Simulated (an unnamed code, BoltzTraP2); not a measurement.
# Band extrema and thermoelectric coefficients of CdSnS2 (invented, CuAu-ordered zincblende type)

How do electrons and holes move in CdSnS2 (invented, CuAu-ordered zincblende type)? Find the band edges, their curvature and the transport coefficients against doping.

Calculated with the unnamed code; DFT PBEsol, scalar-relativistic, plane waves, PAW.

Report form: the programs' logs are mostly left out.

**1. The starting structure**

It takes space group P-4m2 (No. 115, tetragonal). Conventional cell: a = 4.074 Å, b = 4.074 Å, c = 5.762 Å, α = 90.00°, β = 90.00°, γ = 90.00°. Cd has 4 S at 2.50 Å nearest. Nearest to Sn lie 4 S at 2.50 Å. S has 2 Cd at 2.50 Å and 2 Sn at 2.50 Å nearest. Farther neighbours and most contacts between anions are not listed.

**2. A first look on a coarse mesh**

A cheap first run: it tells metal from semiconductor and sets the mesh and the occupations of what follows.

input.yaml

```yaml
crystal:
  lattice:
    - [4.07432, 0.0, 0.0]
    - [0.0, 4.07432, 0.0]
    - [0.0, 0.0, 5.76196]
  atoms:
    - { symbol: Cd, position: [0.0, 0.0, 0.0] }
    - { symbol: Sn, position: [0.5, 0.5, 0.5] }
    - { symbol: S, position: [0.0, 0.5, 0.25] }
    - { symbol: S, position: [0.5, 0.0, 0.75] }
kpoints:
  mp_grid: { grid: [4, 4, 4] }
hamiltonian:
  xc: pbesol
scf:
  occupations: { method: gaussian, width: 0.1 }
output:
  forces: true
  stress: true
  eigenvalues: true
```

Run with:

```console
dft run input.yaml --threads 2 --pin off --max-ram 5120MiB --backend cpu --events-out ev --progress --plain --runs-dir out
```

Run time: 2.2 s. Hardware: 2 threads of Arm Neoverse V2, shared host; peak memory 0.33 GiB.

Numbers from this step:

```yaml
free_energy: -15904.0142 eV
energy_at_zero_smearing: -15904.0117 eV
smearing_term_ts: 0.005083 eV
pressure: 12.28 GPa
energy_per_atom: -3976.0029 eV
volume_per_atom: 23.91 Å³
gap_on_the_ground_state_mesh: 0 eV
```

Force by atom:

```tsv
atom	x (eV/Å)	y (eV/Å)	z (eV/Å)	size
Cd1	0.00	0.00	0.00	0.00
Sn2	0.00	0.00	0.00	0.00
S3	0.00	0.00	-1.40	1.40
S4	0.00	0.00	1.40	1.40
```

The cell starts compressed (12.3 GPa), and the mesh shows no gap.

**3. Rough relaxation**

The start is far from rest, so a rough relaxation on the coarse mesh comes first.

Changes to input.yaml since step 2:

```diff
@@ -11,3 +11,3 @@
 kpoints:
-  mp_grid: { grid: [4, 4, 4] }
+  mp_grid: { grid: [6, 6, 4] }
 hamiltonian:
@@ -20 +20,6 @@
   eigenvalues: true
+relax:
+  adjacent_minimum: "off"
+  f_tol: 0.05
+  max_steps: 80
+  cell: { stress_tol: 0.5 }
```

The job ended after 16 s (2 threads; peak memory 0.39 GiB).

The steps of the relaxation:

```tsv
step	energy less that of the first step (eV)	largest force component (eV/Å)	pressure (GPa)	volume (Å³)
1	0.0000	1.4622	12.53	95.65
2	-0.8760	0.4795	2.76	109.40
3	-0.9532	0.0241	0.18	114.51
4*	-0.9565	0.0253	0.18	114.51
```

Relaxation steps marked * repeat the geometry before them on a plane-wave basis chosen anew for their cell, so energy and pressure can jump there.

Forces are held to the 8 operations that the run works with; a distortion that breaks them can't arise in this run.

```tsv
conventional cell, symmetrised	before	after	change
a (Å)	4.074	4.313	+5.9 %
b (Å)	4.074	4.313	+5.9 %
c (Å)	5.762	6.156	+6.8 %
volume (Å³/atom)	23.91	28.63	+19.7 %
```

The atoms that moved most (Å, as changes of fractional coordinates times the final cell):

```tsv
atom	dx	dy	dz	length
S3	0.000	0.000	-0.197	0.197
S4	0.000	0.000	0.197	0.197
```

The relaxed structure:

```xyz
4
Lattice="4.3129 0.0000 0.0000 0.0000 4.3129 0.0000 0.0000 0.0000 6.1560" Properties=species:S:1:pos:R:3 pbc="T T T"
Cd    0.0000    0.0000    0.0000
Sn    2.1564    2.1564    3.0780
S     0.0000    2.1564    1.3424
S     2.1564    0.0000    4.8136
```

This step gave:

```yaml
free_energy: -15904.9532 eV
pressure: 0.1801 GPa
energy_per_atom: -3976.2383 eV
volume_per_atom: 28.63 Å³
vbm_k: -0.5, -0.5, -0.5
cbm_k: 0, 0, -0.5
gap_on_the_ground_state_mesh: 0.4576 eV
direct_gap_on_the_ground_state_mesh: 0.8259 eV
```

The relaxation ends with a largest force component of 0.025 eV/Å and a pressure of 0.18 GPa.

**4. Relaxing the structure**

Band edges move by tens of meV for each per cent of volume, so cell and ions are relaxed before anything is read from the bands.

input.yaml

```yaml
crystal:
  lattice:
    - [4.3128906051, 0.0, 0.0]
    - [0.0, 4.3128906051, 0.0]
    - [0.0, 0.0, 6.1559701369]
  atoms:
    - { symbol: Cd, position: [0.0, 0.0, 0.0] }
    - { symbol: Sn, position: [0.5, 0.5, 0.5] }
    - { symbol: S, position: [0.0, 0.5, 0.2180654312] }
    - { symbol: S, position: [0.5, 0.0, 0.7819345688] }
kpoints:
  mp_grid: { grid: [8, 8, 6] }
hamiltonian:
  xc: pbesol
scf:
  occupations: { method: gaussian, width: 0.02 }
output:
  forces: true
  stress: true
  eigenvalues: true
  write_density: true
  write_potential: true
  elf: true
  volumetric_format: npy
relax:
  adjacent_minimum: "off"
  f_tol: 0.005
  max_steps: 80
  cell: { stress_tol: 0.05 }
```

Run time: 52 s. Hardware: 2 threads; peak memory 0.47 GiB.

Relaxation path:

```tsv
step	energy less that of the first step (eV)	largest force component (eV/Å)	pressure (GPa)	volume (Å³)
1	0.0000	0.0259	0.17	114.51
2	-0.0015	0.0048	-0.04	114.98
3	-0.0030	0.0400	-0.09	115.03
4	-0.0034	0.0002	-0.13	115.03
5	-0.0036	0.0005	0.01	114.70
6*	-0.0036	0.0006	0.01	114.70
```

Relaxation steps marked * repeat the geometry before them on a plane-wave basis chosen anew for their cell, so energy and pressure can jump there.

Forces are held to the 8 operations that the run works with; a distortion that breaks them can't arise in this run.

```tsv
conventional cell, symmetrised	before	after	change
a (Å)	4.313	4.261	-1.2 %
b (Å)	4.313	4.261	-1.2 %
c (Å)	6.156	6.316	+2.6 %
volume (Å³/atom)	28.63	28.68	+0.2 %
```

This step gave:

- free energy: -15904.9579 eV
- pressure: 0.007577 GPa
- energy per atom: -3976.2395 eV
- volume per atom: 28.68 Å³
- CBM k: 0, -0.5, -0.5
- gap on the ground-state mesh: 0.5397 eV
- direct gap on the ground-state mesh: 0.8173 eV

Electrostatic potential energy in the ac plane at fractional y = 0.500, with atoms of Sn and S within 0.2 Å of it. With pseudopotentials it is smooth inside the atoms' cores, unlike the true potential.

Ten even steps from '0' (-28 eV) to '9' (11 eV), each cell a mean:
```
99999999999999
99999999999999
99999999999999
99999999999999
99999999999999
99998888889999
99988655678999
99886445447899
99874699845899
99864799954789
99874699955899
88875467546888
56887544468876
01588877788730
00278988998600
10179999998500
00379999999610
13789999999852
78899999999987
99999999999999
```
Columns run along a (4.3 Å; values clipped at the 3rd and 97th percentile), rows up along c (6.3 Å). Atoms in or near the plane, at fractional coordinates: Sn at (0.50, 0.50), S at (0.00, 0.22).

ELF in the ac plane at fractional y = 0.500, with atoms of Sn and S within 0.2 Å of it. It is the smooth field of the valence electrons, not physical close to the nuclei.

Values, 20 rows by 14 columns, each cell a mean:
```
0.26 0.22 0.15 0.07 0.03 0.02 0.01 0.01 0.01 0.02 0.04 0.10 0.18 0.24
0.09 0.07 0.05 0.03 0.02 0.02 0.02 0.02 0.02 0.02 0.02 0.03 0.06 0.08
0.03 0.02 0.02 0.02 0.02 0.02 0.03 0.03 0.03 0.02 0.02 0.02 0.02 0.03
0.01 0.01 0.01 0.02 0.03 0.04 0.05 0.06 0.05 0.04 0.03 0.02 0.01 0.01
0.01 0.01 0.02 0.04 0.07 0.10 0.12 0.12 0.11 0.09 0.06 0.03 0.01 0.01
0.01 0.02 0.06 0.13 0.21 0.25 0.27 0.27 0.27 0.24 0.18 0.10 0.04 0.01
0.01 0.04 0.14 0.28 0.34 0.35 0.35 0.34 0.35 0.35 0.33 0.24 0.09 0.03
0.03 0.08 0.26 0.38 0.40 0.37 0.30 0.26 0.32 0.39 0.39 0.36 0.17 0.05
0.06 0.11 0.29 0.38 0.39 0.24 0.08 0.04 0.12 0.33 0.39 0.37 0.21 0.08
0.13 0.16 0.27 0.35 0.36 0.14 0.01 0.00 0.03 0.25 0.36 0.33 0.22 0.14
0.38 0.33 0.29 0.31 0.33 0.18 0.04 0.01 0.07 0.26 0.32 0.30 0.30 0.35
0.68 0.62 0.46 0.34 0.31 0.29 0.20 0.16 0.23 0.31 0.31 0.37 0.53 0.65
0.84 0.83 0.73 0.50 0.32 0.31 0.34 0.35 0.33 0.30 0.37 0.59 0.78 0.84
0.71 0.82 0.86 0.71 0.43 0.28 0.28 0.29 0.27 0.31 0.53 0.79 0.86 0.78
0.21 0.56 0.86 0.81 0.56 0.26 0.19 0.19 0.20 0.35 0.67 0.86 0.79 0.41
0.04 0.37 0.82 0.83 0.65 0.29 0.11 0.08 0.14 0.42 0.73 0.85 0.70 0.20
0.37 0.62 0.83 0.80 0.63 0.28 0.08 0.04 0.12 0.42 0.71 0.83 0.78 0.52
0.79 0.82 0.81 0.72 0.52 0.20 0.05 0.02 0.08 0.32 0.60 0.76 0.82 0.81
0.78 0.75 0.68 0.53 0.30 0.10 0.03 0.01 0.04 0.16 0.38 0.59 0.72 0.76
0.59 0.55 0.43 0.27 0.12 0.04 0.01 0.01 0.02 0.06 0.17 0.33 0.49 0.57
```
Columns run along a (4.3 Å), rows up along c (6.3 Å). Atoms in or near the plane, at fractional coordinates: Sn at (0.50, 0.50), S at (0.00, 0.22).

Valence density in the ac plane at fractional y = 0.500, with atoms of Sn and S within 0.2 Å of it. It is the smooth field of the valence electrons, not physical close to the nuclei.

Values in e/Å³, 20 rows by 14 columns, each cell a mean:
```
 0  0  0  0  0  0  0  0  0  0  0  0  0  0
 0  0  0  0  0  0  0  0  0  0  0  0  0  0
 0  0  0  0  0  0  0  0  0  0  0  0  0  0
 0  0  0  0  0  0  0  0  0  0  0  0  0  0
 0  0  0  0  0  0  0  0  0  0  0  0  0  0
 0  0  0  0  0  0  0  0  0  0  0  0  0  0
 0  0  0  0  0  0  0  1  0  0  0  0  0  0
 0  0  0  0  0  1  2  2  2  1  0  0  0  0
 0  0  0  0  1  3  6  8  5  2  0  0  0  0
 0  0  0  0  1  4 11 14  9  3  1  0  0  0
 0  0  0  0  1  3  8 11  7  2  1  0  0  0
 0  0  0  0  1  2  3  4  3  1  0  0  0  0
 1  1  0  0  0  0  1  1  1  0  0  0  1  1
 1  1  1  0  0  0  0  0  0  0  0  1  1  1
 1  1  1  1  0  0  0  0  0  0  0  1  1  1
 0  1  1  1  0  0  0  0  0  0  0  1  1  1
 1  1  1  0  0  0  0  0  0  0  0  1  1  1
 1  1  1  0  0  0  0  0  0  0  0  0  1  1
 0  0  0  0  0  0  0  0  0  0  0  0  0  0
 0  0  0  0  0  0  0  0  0  0  0  0  0  0
```
Columns run along a (4.3 Å), rows up along c (6.3 Å). Atoms in or near the plane, at fractional coordinates: Sn at (0.50, 0.50), S at (0.00, 0.22).

**5. Tight relaxation**

The runs that follow take small differences, which need a base closer to rest than an ordinary relaxation gives.

input.yaml

```yaml
crystal:
  lattice:
    - [4.2614590256, 0.0, 0.0]
    - [0.0, 4.2614590256, 0.0]
    - [0.0, 0.0, 6.316103283]
  atoms:
    - { symbol: Cd, position: [0.0, 0.0, 0.0] }
    - { symbol: Sn, position: [0.5, 0.5, 0.5] }
    - { symbol: S, position: [0.0, 0.5, 0.2194351639] }
    - { symbol: S, position: [0.5, 0.0, 0.7805648361] }
kpoints:
  mp_grid: { grid: [8, 8, 6] }
hamiltonian:
  xc: pbesol
scf:
  occupations: { method: fixed }
output:
  forces: true
  stress: true
  eigenvalues: true
relax:
  adjacent_minimum: "off"
  f_tol: 0.001
  max_steps: 60
  cell: { stress_tol: 0.01 }
```

Wall time 25 s (2 threads); peak memory 0.45 GiB; 50 s of CPU time.

Little changed from the start: no atom moved by 0.005 Å and no cell edge by 0.1 %.

This step gave:

```
pressure                            : -0.002070 GPa
gap on the ground-state mesh        : 0.5400 eV
direct gap on the ground-state mesh : 0.8176 eV
```

**6. Band mesh and path**

A mesh of 14×14×10 points at fixed density shows where the extrema lie and feeds the interpolation.

input.yaml

```yaml
crystal:
  lattice:
    - [4.2615089265, 0.0, 0.0]
    - [0.0, 4.2615089265, 0.0]
    - [0.0, 0.0, 6.3171365421]
  atoms:
    - { symbol: Cd, position: [0.0, 0.0, 0.0] }
    - { symbol: Sn, position: [0.5, 0.5, 0.5] }
    - { symbol: S, position: [0.0, 0.5, 0.2194406994] }
    - { symbol: S, position: [0.5, 0.0, 0.7805593006] }
kpoints:
  mp_grid: { grid: [8, 8, 6] }
  band_path:
    path:
      - [[0.0, 0.0, 0.0], [0.0, 0.5, 0.0], [0.5, 0.5, 0.0], [0.0, 0.0, 0.0], [0.0, 0.0, 0.5], [0.0, 0.5, 0.5], [0.5, 0.5, 0.5], [0.0, 0.0, 0.5]]
      - [[0.0, 0.5, 0.0], [0.0, 0.5, 0.5]]
      - [[0.5, 0.5, 0.0], [0.5, 0.5, 0.5]]
    npoints: 8
hamiltonian:
  xc: pbesol
scf:
  occupations: { method: gaussian, width: 0.01 }
  n_extra_bands: 10
output:
  eigenvalues: true
  boltztrap: { nscf_kmesh: [14, 14, 10] }
checkpoint:
  read: start.run
  write: ck
  compress: false
  write_wavefunctions: false
  write_every: 100000
```

Wall time 41 s (2 threads); peak memory 0.62 GiB.

Numbers from this step:

```yaml
free_energy: -15904.9580 eV
direct_gap_on_the_ground_state_mesh: 0.8177 eV
```

Electronic bands along the path, in eV, zero at the Fermi level of the run; v1 is the highest filled band, c1 the lowest empty one:

```tsv
point	v4	v3	v2	v1	c1	c2	c3	c4
Γ	-2.73	-2.35	-2.05	-2.05	0.68	1.44	2.33	2.33
halfway	-3.34	-2.90	-2.18	-1.06	1.34	1.62	2.53	2.76
X	-3.85	-2.86	-2.52	-0.60	1.87	2.17	2.28	2.74
halfway	-3.79	-3.62	-3.28	-0.56	1.06	1.16	2.86	3.46
M	-3.86	-3.86	-3.40	-0.98	0.31	0.31	2.35	4.76
halfway	-4.09	-3.14	-2.96	-0.56	0.93	1.99	2.98	3.03
Γ	-2.73	-2.35	-2.05	-2.05	0.68	1.44	2.33	2.33
halfway	-3.46	-2.32	-2.32	-1.28	0.63	1.61	2.63	2.63
Z	-3.17	-2.70	-2.70	-0.51	0.31	2.14	2.34	2.96
halfway	-3.04	-3.01	-2.60	-0.97	0.86	1.93	2.75	3.06
R	-2.85	-2.68	-2.49	-1.93	0.27	2.52	2.74	3.17
halfway	-3.72	-3.47	-3.01	-0.79	1.19	1.80	3.30	3.88
A	-4.13	-4.13	-3.73	-0.27	1.65	1.65	3.69	3.95
halfway	-3.83	-2.96	-2.79	-0.73	1.24	2.23	2.56	3.71
Z	-3.17	-2.70	-2.70	-0.51	0.31	2.14	2.34	2.96
jump to X	-3.85	-2.86	-2.52	-0.60	1.87	2.17	2.28	2.74
halfway	-3.26	-2.85	-2.50	-1.18	0.94	2.47	2.63	2.86
R	-2.85	-2.68	-2.49	-1.93	0.27	2.52	2.74	3.17
jump to M	-3.86	-3.86	-3.40	-0.98	0.31	0.31	2.35	4.76
halfway	-4.00	-4.00	-3.57	-0.63	0.86	0.86	2.86	4.44
A	-4.13	-4.13	-3.73	-0.27	1.65	1.65	3.69	3.95
```

On this path the gap is indirect, 0.54 eV, with the valence top at A and the conduction bottom at R. The least direct gap is 0.82 eV.

**7. Locating the extrema**

An extremum need not lie on a mesh point. Small steps around each candidate give slope and curvature, and a Newton step moves towards the true extremum.

input.yaml, the sections that differ from step 6:

```yaml
kpoints:
  mp_grid: { grid: [8, 8, 6] }
output:
  eigenvalues: true
  eigenstates:
    kpoints:
      - [0.142857143, -0.5, 0.0]
      - [0.176586894, -0.5, 0.0]
      - [0.142857143, -0.466270248, 0.0]
      - [0.142857143, -0.5, 0.05]
      - [0.166707679, -0.476149464, 0.0]
      - [0.166707679, -0.523850536, 0.0]
      - [0.166707679, -0.5, 0.035355339]
      - [0.166707679, -0.5, -0.035355339]
      - [0.142857143, -0.476149464, 0.035355339]
      - [0.142857143, -0.476149464, -0.035355339]
      - [0.109127391, -0.5, 0.0]
      - [0.142857143, -0.533729752, 0.0]
      - [0.142857143, -0.5, -0.05]
      - [0.119006607, -0.523850536, 0.0]
      - [0.119006607, -0.476149464, 0.0]
      - [0.119006607, -0.5, -0.035355339]
      - [0.119006607, -0.5, 0.035355339]
      - [0.142857143, -0.523850536, -0.035355339]
      - [0.142857143, -0.523850536, 0.035355339]
# crystal, hamiltonian, scf, checkpoint: as in step 6
```

The job ended after 9.8 s (2 threads; peak memory 0.44 GiB).

**8. Search between mesh points**

input.yaml, the sections that differ from step 7:

```yaml
output:
  eigenvalues: true
  eigenstates:
    kpoints:
      - [0.164665748, -0.5, 0.0]
      - [0.175908998, -0.5, 0.0]
      - [0.164665748, -0.488756749, 0.0]
      - [0.164665748, -0.5, 0.016666667]
      - [0.172615926, -0.492049821, 0.0]
      - [0.172615926, -0.507950179, 0.0]
      - [0.172615926, -0.5, 0.011785113]
      - [0.172615926, -0.5, -0.011785113]
      - [0.164665748, -0.492049821, 0.011785113]
      - [0.164665748, -0.492049821, -0.011785113]
      - [0.153422497, -0.5, 0.0]
      - [0.164665748, -0.511243251, 0.0]
      - [0.164665748, -0.5, -0.016666667]
      - [0.156715569, -0.507950179, 0.0]
      - [0.156715569, -0.492049821, 0.0]
      - [0.156715569, -0.5, -0.011785113]
      - [0.156715569, -0.5, 0.011785113]
      - [0.164665748, -0.507950179, -0.011785113]
      - [0.164665748, -0.507950179, 0.011785113]
# crystal, kpoints, hamiltonian, scf, checkpoint: as in step 7
```

It took 9.8 s on 2 threads; peak memory 0.44 GiB.

**9. Curvature at the band edges**

Central differences along 13 directions give the curvature at each extremum. Two step lengths are used, which the caption names.

input.yaml, the sections that differ from step 8:

```yaml
output:
  eigenvalues: true
  eigenstates:
    kpoints:
      - [0.0, -0.5, -0.5]
      - [0.005425922, -0.5, -0.5]
      - [0.0, -0.494574078, -0.5]
      - [0.0, -0.5, -0.491956772]
      - [0.003836706, -0.496163294, -0.5]
      - [0.003836706, -0.503836706, -0.5]
      - [0.003836706, -0.5, -0.494312579]
      - [0.003836706, -0.5, -0.505687421]
      [... 257 more points cut here ...]
# crystal, kpoints, hamiltonian, scf, checkpoint: as in step 8
```

The job ended after 42 s (2 threads; peak memory 0.69 GiB; 83 s of CPU time).

This step gave:

- gap: 0.54 eV
- least direct gap at the extrema: 0.8177 eV

Principal masses from central differences at 0.008 and 0.03 1/Å; none where several bands meet, where no mass tensor could be fitted or where the gap at the point is too small for a parabola. Band extrema:

```tsv
band	point	k1	k2	k3	valleys in the zone	degeneracy	E - E_VBM (eV)	direct gap there (eV)	m1 (m_e)	m2 (m_e)	m3 (m_e)	DOS mass of one valley (m_e)	conductivity mass (m_e)	non-parabolicity (1/eV)
conduction	R	0	-0.5	-0.5	2	1	0.54	2.203	0.276	0.291	0.615	0.367	0.346	-
conduction	Z	0	0	-0.5	1	1	0.5791	0.8177	0.281	0.355	0.355	0.328	0.326	-
conduction	M	-0.5	-0.5	0	1	2	0.5814	1.29	-	-	-	-	-	-
valence	A	-0.5	-0.5	-0.5	1	1	0	1.919	0.508	0.978	0.978	0.786	0.747	-
valence	(0.16,-0.5,0)	0.163	-0.5	0	4	1	-0.2098	1.972	0.46	0.739	3.05	1.01	0.778	-
```

Cartesian directions of the cell. Directional masses, by row:

```tsv
band	point	branch from the edge	offset from the edge (eV)	m along 100 (m_e)	m along 010 (m_e)	m along 001 (m_e)	m along 110 (m_e)	m along 101 (m_e)	m along 011 (m_e)	m along 111 (m_e)
conduction	R	1	0	0.291	0.615	0.276	0.395	0.284	0.381	0.346
conduction	Z	1	0	0.355	0.355	0.281	0.355	0.314	0.314	0.326
conduction	M	1	0	0.579	0.579	0.382	1.33	0.461	0.461	0.729
conduction	M	2	0	0.562	0.562	0.382	0.363	0.455	0.455	0.369
valence	A	1	0	0.976	0.976	0.507	0.978	0.669	0.669	0.747
valence	(0.16,-0.5,0)	1	0	0.74	3.06	0.46	1.19	0.567	0.8	0.777
```

The refined gap is 0.540 eV, within a few meV of the value on the ground-state mesh.

(Continued in part 2 of 2.)

[Launcher and loader lines and one remark on files are left out of these logs.]

[Logs are printed without paths, hosts, clocks, repeated set-up lines and the standing remarks that a program may print on its own settings, such as how far it seeks lower states.]

[Hosts, paths, dates, database ids (printed as entryN), source tags and the programs' standing remarks are cut or masked in the printed files.]
